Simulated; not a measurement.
# SnSe2 (1T monolayer): band edges against the vacuum level

Wanted: ionisation potential and electron affinity of SnSe2 (1T monolayer) from density functionals and G0W0.

Main program and level: unnamed code; density functionals and G0W0, plane waves, PAW, Coulomb interaction cut off across the vacuum.

## 1. Set-up

The cell holds 3 atoms: 1 Sn and 2 Se. Cell: a = 3.869 Å, b = 3.869 Å, c = 29.600 Å, α = 90.0°, β = 90.0°, γ = 120.0°. Vacuum lies along c.

The structure was relaxed with PBE. The runs that relaxed it are not among those shown. The Coulomb interaction is cut off across the vacuum.

## 2. PBE, 6×6×1 mesh

Levels along a band path, at the cheap level, show where the edges lie and whether the meshes to come will hold them.

This step: DFT, PBE, plane waves, PAW; PAW set soft_1.

File input.yaml:

```yaml
crystal:
  lattice:
    - [3.8693422625, 0.0, 0.0]
    - [-1.9346711312, 3.3509486952, 0.0]
    - [0.0, 0.0, 29.6]
  atoms:
    - { symbol: Sn, position: [0.0, 0.0, 0.5] }
    - { symbol: Se, position: [0.3333333333, 0.6666666667, 0.553855976] }
    - { symbol: Se, position: [0.6666666667, 0.3333333333, 0.446144024] }
  periodic: [true, true, false]
kpoints:
  mp_grid: { grid: [6, 6, 1] }
  band_path:
    path:
      - [0, 0, 0]
      - [0.5, 0, 0]
      - [0.3333333333333, 0.3333333333333, 0]
      - [0, 0, 0]
    npoints: 10
hamiltonian:
  xc: pbe
  pseudopotentials: { kind: paw, paw: { folder: soft_1 } }
scf:
  occupations: { method: fermi_dirac, width: 0.02 }
  n_extra_bands: 5
output:
  eigenvalues: true
  write_density: true
  write_potential: true
  elf: true
  volumetric_format: npy
```

Run with:

```console
$ dft run input.yaml --threads 4 --pin off --max-ram 17510MiB --backend cpu --events-out ev --progress --plain --runs-dir out
```

Numbers of over 12 decimals in the logs are rounded to 6 here.

The program printed:

```text
scf.n_extra_bands = 5 over 23 filled bands (N_el = 46.0): the run solves 28 bands
Engine: dft, aarch64-unknown-linux-gnu
Pseudopotentials: kind: paw
Pseudopotential: Sn, paw, valence charge 14, recommended cutoff 420 eV (normal), soft_1/Sn.paw
Pseudopotential: Se, paw, valence charge 16, recommended cutoff 420 eV (normal), soft_1/Se.paw
Functional definition: PBE
  parameter kappa = 0.804
  parameter beta = 0.066725
  exchange = pbe_x(kappa = kappa, mu = beta*pi^2/3)
  correlation = pbe_c(beta = beta)
Crystal: 3 atoms, lattice volume = 383.793 Å³
Basis set: ecut = 420 eV, 7587 PW (Γ)
Bands: 28, of which v1, the nominal top of the filled ones, is band 23 counted from 1 (22 counted from 0)
Symmetry: 12 space group operations
Space group: P-3m1 (ITA 164), of the structure as read, at distance tolerance 7.3e-5 Å
k-points: 7 of 36
Non-local potential: Sn, projectors of the file, l = 0: 2, l = 1: 2, l = 2: 2, l = 3: 1
Non-local potential: Se, projectors of the file, l = 0: 2, l = 1: 2, l = 2: 3, l = 3: 1
PAW form: soft (Blöchl's): semilocal exchange-correlation on the pseudo side does not see the compensation charge
PAW one-centre angular grid: Sn, 590 points (default); XC on 64 Gauss nodes
PAW one-centre angular grid: Se, 590 points (default); XC on 64 Gauss nodes
Initial density: superposition of atomic densities (neutral atoms: chi_scale 0, normalization atom)
Initial wavefunctions: pseudopotential atomic-orbital guess
Functional: x = pbe(κ = 0.804, μ = 0.219515), c = pbe(β = 0.066725)
iter 1 solved again at ethr=2.33e-3 eV; its pass at ethr=3.10e-3 eV (dr2=1.07e0 eV) is discarded
SCF iter   1: F=—  HF=-16963.759341 eV  |F-HF|=—  |Δ(HF+E_count)|=         —  Δρ=1.35e-2  dr2=1.07e0  ethr=2.33e-3  ⟨swp⟩=1.4  Hψ=1496  notcnv=0
preconditioner: auto → Resta (q_TF=auto, 1.916 Å⁻¹)  ε∞=1.4  [insulator: Δε(μ)=1.104 eV  Ē_g=15.492 eV  σ=0.020 eV  W_gap=1.00  n_scr=36 (ndim 8)  ℏωp=9.7 eV  f_vac=0.764  D(μ)=0.00/eV (n_scr^D=0)  ε∞_Penn≈1.4  vacuum switching on, ρ_ref=1.7e-2 e/Å³]
SCF iter   2: F=—  HF=-16963.494315 eV  |F-HF|=—  |Δ(HF+E_count)|=   2.65e-1  Δρ=5.86e-3  dr2=1.60e-1  ethr=2.32e-3  ⟨swp⟩=4.0  Hψ=377  notcnv=0
SCF iter   3: F=—  HF=-16963.474900 eV  |F-HF|=—  |Δ(HF+E_count)|=   1.94e-2  Δρ=3.12e-3  dr2=3.77e-2  ethr=3.48e-4  ⟨swp⟩=3.6  Hψ=413  notcnv=0  defer=6
SCF iter   4: F=—  HF=-16963.472008 eV  |F-HF|=—  |Δ(HF+E_count)|=   2.89e-3  Δρ=9.05e-4  dr2=2.53e-3  ethr=8.20e-5  ⟨swp⟩=3.0  Hψ=313  notcnv=0  defer=6
SCF iter   5: F=—  HF=-16963.472253 eV  |F-HF|=—  |Δ(HF+E_count)|=   2.45e-4  Δρ=1.44e-4  dr2=8.96e-5  ethr=5.50e-6  ⟨swp⟩=2.6  Hψ=311  notcnv=0  defer=6
SCF iter   6: F=—  HF=-16963.472254 eV  |F-HF|=—  |Δ(HF+E_count)|=   1.55e-6  Δρ=4.50e-5  dr2=6.68e-6  ethr=1.95e-7  ⟨swp⟩=3.3  Hψ=363  notcnv=0  defer=6
SCF iter   7: F=—  HF=-16963.472258 eV  |F-HF|=—  |Δ(HF+E_count)|=   3.86e-6  Δρ=1.30e-5  dr2=3.15e-7  ethr=1.45e-8  ⟨swp⟩=3.1  Hψ=323  notcnv=0  defer=6
SCF iter   8: F=-16963.472259 eV  HF=-16963.472259 eV  |F-HF|=3.70e-9  |Δ(HF+E_count)|=   3.60e-7  Δρ=1.39e-6  dr2=1.28e-8  ethr=2.17e-10  ⟨swp⟩=12.1  Hψ=740  notcnv=0
SCF 1 converged in 8 iterations: F = -16963.472259 eV  dr2 = 1.28e-8
[...]
NSCF: frozen V_eff on 31 k-points
WARN: The output density's exchange-correlation potential varies sharply where the density is thin. Do not read a vacuum level from v_tot or v_xc, or from such a field of the output density. On a cell that repeats whose density bears no net charge and no dipole along the vacuum's axis use v_es (v_loc + v_h of the components); under efield.dipole_correction with no amplitude use v_es + v_field, which holds any externa [...]
SCF converged after 8 iterations
Free energy (F): -16963.472259 eV
Harris-Foulkes:  -16963.472259 eV  (|F-HF|=3.70e-9)
Internal energy: -16963.472259 eV  (E = F + TS)
E sigma→0 (E₀):  -16963.472259 eV
Fermi energy:    -5.647700 eV
--- Per-component energies (eV) ---
  E_band       = -1499.407380
  E_kinetic    = 388.375711
  E_local      = -91698.686956  (includes V_loc(G=0)·N_el)
  E_nonlocal   = -563.659934
  E_hartree    = 45668.502128
  E_xc         = -294.643927
  E_vxc        = -259.219188  (∫ρ·V_xc dr)
  E_paw        = -8631.812991  (= ΣΔE_a)
  E_vpaw       = -703.239772  (= ΣTr[D̂ρ^β])
  E_aug_tail   = -0.000464  (compensation charges beyond the density's cutoff)
  E_ewald      = 38168.454174
  E_smearing   = -0.000000  (= −TS)
  E_closure    = -0.000000  (closes the sum)
  Σ components = -16963.472259   (vs F -16963.472259, Δ=0.00e0)
--- Band table (eV; the first three rows and the last of 7) ---
  k-point 0: bands = [... 19 lower, -6.5087, -6.5087, -6.1288, -6.1288, -4.5443, -2.9964, -1.4759, -1.4759, ... 1 higher]
  k-point 1: bands = [... 19 lower, -7.2331, -7.1499, -6.9102, -6.0536, -3.8870, -2.2294, -1.1711 (-1.1711°), -0.9487, ... 1 higher]
  k-point 2: bands = [... 19 lower, -8.1856, -7.9027, -6.7108, -6.2434, -4.7568, -1.8890, -0.6100, -0.3855, ... 1 higher]
  k-point 6: bands = [... 19 lower, -9.5527, -9.1768, -6.8237, -6.8237, -4.2366, -0.7720, -0.7720, 0.4898, ... 1 higher]
  ° read free of the cell's end (the report's vacuum.weakly_bound_levels)
```

The job ended after 3.4 s (4 threads of Arm Neoverse V1, shared host; peak memory 0.67 GiB; 13 s of CPU time).

In the SCF lines HF is the Harris–Foulkes energy and dr2 the Hartree energy of the density residual, in eV; the loop may stop once dr2 is under the threshold and the program's other checks hold. Hψ counts applications of the Hamiltonian.

This step gave:

| Item | Value |
| --- | --- |
| filled bands | 23 |
| gap | 0.7903 eV |
| valence top at | k = (0.150, 0.000, 0.000) |
| conduction bottom at | M |
| least direct gap | 1.102 eV |
| cell height | 29.60 Å |
| thickness between outer atoms | 3.188 Å |
| ionisation potential (top face) | 6.046 eV |
| electron affinity (top face) | 5.256 eV |

The gap is indirect, with the least direct gap 0.31 eV higher.

Planar mean of the electrostatic potential energy against height above the sheet's middle:

| height above the sheet's middle (Å) | planar mean of the electrostatic potential energy (eV) |
| --- | --- |
| -6 | -8.7e-5 |
| -5 | -0.00174 |
| -4 | -0.0328 |
| -3 | -0.638 |
| -2 | -6.30 |
| -1 | -9.14 |
| 0 | -10.2 |
| 1 | -9.14 |
| 2 | -6.30 |
| 3 | -0.638 |
| 4 | -0.0328 |
| 5 | -0.00174 |
| 6 | -8.7e-5 |

## 3. r2SCAN, 9×9×1 mesh

The meta-GGA depends on the orbitals through the kinetic-energy density, which usually opens the gap somewhat.

This step: DFT, r2SCAN, plane waves, PAW; PAW set soft_1.

File input.yaml:

```yaml
crystal:
  lattice:
    - [3.8693422625, 0.0, 0.0]
    - [-1.9346711312, 3.3509486952, 0.0]
    - [0.0, 0.0, 29.6]
  atoms:
    - { symbol: Sn, position: [0.0, 0.0, 0.5] }
    - { symbol: Se, position: [0.3333333333, 0.6666666667, 0.553855976] }
    - { symbol: Se, position: [0.6666666667, 0.3333333333, 0.446144024] }
  periodic: [true, true, false]
kpoints:
  mp_grid: { grid: [9, 9, 1] }
  band_path:
    path:
      - [0.0, 0.0, 0.0]
      - [0.5, 0.0, 0.0]
      - [0.3333333333, 0.3333333333, 0.0]
      - [0.15, 0.0, 0.0]
    npoints: 1
hamiltonian:
  xc: r2scan
  pseudopotentials: { kind: paw, paw: { folder: soft_1 } }
scf:
  occupations: { method: fixed }
  n_extra_bands: 5
output:
  eigenvalues: true
```

The program printed:

```text
[...]
Crystal: 3 atoms, lattice volume = 383.793 Å³
Basis set: ecut = 500 eV, 9677 PW (Γ), exchange–correlation on 120×120×864 points (64 copies of the dense FFT grid, shifted against one another)
Bands: 28, of which v1, the nominal top of the filled ones, is band 23 counted from 1 (22 counted from 0)
Symmetry: 12 space group operations
[...]
k-points: 12 of 81
[...]
SCF iter   8: F=-16996.190872 eV  HF=-16996.190872 eV  |F-HF|=1.69e-8  |Δ(HF+E_count)|=   1.03e-7  Δρ=1.78e-6  dr2=1.77e-8  dr2_τ=4.36e-10  ethr=2.17e-10  ⟨swp⟩=20.7  Hψ=2072  notcnv=0
SCF 1 converged in 8 iterations: F = -16996.190872 eV  dr2 = 1.77e-8
[...]
NSCF: frozen V_eff on 4 k-points
SCF converged after 8 iterations
Free energy (F): -16996.190872 eV
[...]
Internal energy: -16996.190872 eV  (E = F + TS)
E sigma→0 (E₀):  -16996.190872 eV
Fermi energy:    -6.380063 eV
[...]
--- Band table (eV; the first three rows and the last of 12) ---
  k-point 0: bands = [... 19 lower, -6.8601, -6.8601, -6.4642, -6.4642, -4.4752, -2.7923, -1.4029, -1.4029, ... 1 higher]
  k-point 1: bands = [... 19 lower, -7.3726, -7.2240, -7.0090, -6.3801, -3.9875, -2.2049, -1.4394 (-1.4394°), -1.1263, ... 1 higher]
  k-point 2: bands = [... 19 lower, -8.0072, -7.8041, -7.1872, -6.4352, -4.1038, -1.8548, -0.5850 (-0.5850°), -0.4937, ... 1 higher]
  k-point 11: bands = [... 19 lower, -9.9453, -9.5811, -7.1646, -7.1646, -4.2737, -0.5760, -0.5760, 0.6921, ... 1 higher]
  ° read free of the cell's end (the report's vacuum.weakly_bound_levels)
```

Wall time 7 s (4 threads); peak memory 1.4 GiB; 26 s of CPU time.

This step gave:

```
gap                             : 1.069 eV
valence top at                  : k = (0.150, 0.000, 0.000)
conduction bottom at            : M
least direct gap                : 1.384 eV
cell height                     : 29.6 Å
thickness between outer atoms   : 3.188 Å
ionisation potential (top face) : 6.380 eV
electron affinity (top face)    : 5.311 eV
```

The gap stands +0.28 eV against PBE.

## 4. HSE06, 3×3×1 mesh

The screened hybrid is the usual rung above semilocal functionals: a quarter of exact exchange, cut off beyond a few ångström.

This step: DFT, HSE06, plane waves, PAW; PAW set soft_1.

Changes to input.yaml since step 3:

```diff
@@ -11,3 +11,3 @@
 kpoints:
-  mp_grid: { grid: [9, 9, 1] }
+  mp_grid: { grid: [3, 3, 1] }
   band_path:
@@ -20,3 +20,3 @@
 hamiltonian:
-  xc: r2scan
+  xc: hse06
   pseudopotentials: { kind: paw, paw: { folder: soft_1 } }
@@ -25,2 +25,3 @@
   n_extra_bands: 5
+  convergence: { dr2_threshold: 1.0e-10 }
 output:
```

The program printed:

```text
[...]
exact exchange: scf.exx.singularity resolves to wigner_seitz, which cuts the screened interaction at the faces of the exchange supercell's Wigner-Seitz cell, so that each pair interacts once, at the shortest of its separations (the periodic images that this leaves out come, for a point-like exchange hole, to about 0.001 eV on a filled level). The cut falls within the interaction's reach, and what an exchange supercel [...]
[...]
Internal energy: -16970.199237 eV  (E = F + TS)
E sigma→0 (E₀):  -16970.199237 eV
Fermi energy:    -6.634824 eV
[...]
--- Band table (eV) ---
  k-point 0: bands = [... 19 lower, -7.0810, -7.0810, -6.6348, -6.6348, -4.2529, -2.6364, -1.0669, -1.0669, ... 1 higher]
  k-point 1: bands = [... 19 lower, -8.8723, -8.5992, -7.2731, -6.7485, -4.5354, -1.4940, -0.2405, 0.1198, ... 1 higher]
  k-point 2: bands = [... 19 lower, -10.3568, -9.9634, -7.3740, -7.3740, -3.9751, -0.3316, -0.3316, 1.0539, ... 1 higher]
  the weakly bound empty levels are not read free of the cell's end (exact_exchange)
[key lines of the parts left out:]
Free energy (F): -16970.199237 eV
```

Elapsed: 42 s, on 4 threads; peak memory 2.3 GiB.

Numbers from this step:

```
gap                             : 1.460 eV
valence top at                  : k = (0.150, 0.000, 0.000)
conduction bottom at            : M
least direct gap                : 1.798 eV
ionisation potential (top face) : 6.539 eV
electron affinity (top face)    : 5.079 eV
```

The gap stands +0.67 eV against PBE.

## 5. PBE0, 3×3×1 mesh

PBE0 keeps its quarter of exact exchange at all distances, which suits crystals with ε∞ near 4 best.

This step: DFT, PBE0, plane waves, PAW; PAW set soft_1.

Changes to input.yaml since step 4:

```diff
@@ -20,3 +20,3 @@
 hamiltonian:
-  xc: hse06
+  xc: pbe0
   pseudopotentials: { kind: paw, paw: { folder: soft_1 } }
@@ -25,4 +25,7 @@
   n_extra_bands: 5
-  convergence: { dr2_threshold: 1.0e-10 }
 output:
   eigenvalues: true
+  write_density: true
+  write_potential: true
+  elf: true
+  volumetric_format: npy
```

The program printed:

```text
[...]
Crystal: 3 atoms, lattice volume = 383.793 Å³
Basis set: ecut = 420 eV, 7587 PW (Γ)
Bands: 28, of which v1, the nominal top of the filled ones, is band 23 counted from 1 (22 counted from 0)
Symmetry: 12 space group operations
[...]
k-points: 3 of 9
[...]
SCF iter   6: F=-16963.079762 eV  HF=-16963.079750 eV  |F-HF|=1.22e-5  |Δ(HF+E_count)|=   8.87e-5  Δρ=7.79e-5  dr2=1.43e-5  ethr=1.18e-6  ⟨swp⟩=3.7  Hψ=205  notcnv=0  defer=1
[...]
Internal energy: -16969.320987 eV  (E = F + TS)
E sigma→0 (E₀):  -16969.320987 eV
Fermi energy:    -6.996395 eV
[...]
--- Band table (eV) ---
  k-point 0: bands = [... 19 lower, -7.4561, -7.4561, -6.9964, -6.9964, -3.9157, -2.2860, -0.6999, -0.6999, ... 1 higher]
  k-point 1: bands = [... 19 lower, -9.2589, -8.9864, -7.6426, -7.1120, -4.1891, -1.1406, 0.1150, 0.4946, ... 1 higher]
  k-point 2: bands = [... 19 lower, -10.7585, -10.3613, -7.7407, -7.7407, -3.6197, 0.0320, 0.0320, 1.4330, ... 1 higher]
  the weakly bound empty levels are not read free of the cell's end (exact_exchange)
[key lines of the parts left out:]
Free energy (F): -16969.320987 eV
```

The job ended after 43 s (4 threads; peak memory 2.3 GiB; 2.6 min of CPU time).

Numbers from this step:

* gap: 2.134 eV
* valence top at: k = (0.150, 0.000, 0.000)
* conduction bottom at: M
* least direct gap: 2.522 eV
* ionisation potential (top face): 6.881 eV
* electron affinity (top face): 4.747 eV

The gap stands +1.34 eV against PBE.

(Part 1 of 2 ends here.)

[Paths, hosts, dates, memory and timing lines, banners, echoed tables and standing remarks are left out of the program output.]

[Logs are printed without paths, hosts, clocks, repeated set-up lines and the standing remarks that a program may print on its own settings, such as how far it seeks lower states.]

[Runs of the session that timed out or met a known fault of the program may be left out.]

[Cells called generated may have been cut or substituted from an entry of the Crystallography Open Database or the Materials Project.]

[Hosts, paths, dates, database ids (printed as entryN), source tags and the programs' standing remarks are cut or masked in the printed files.]
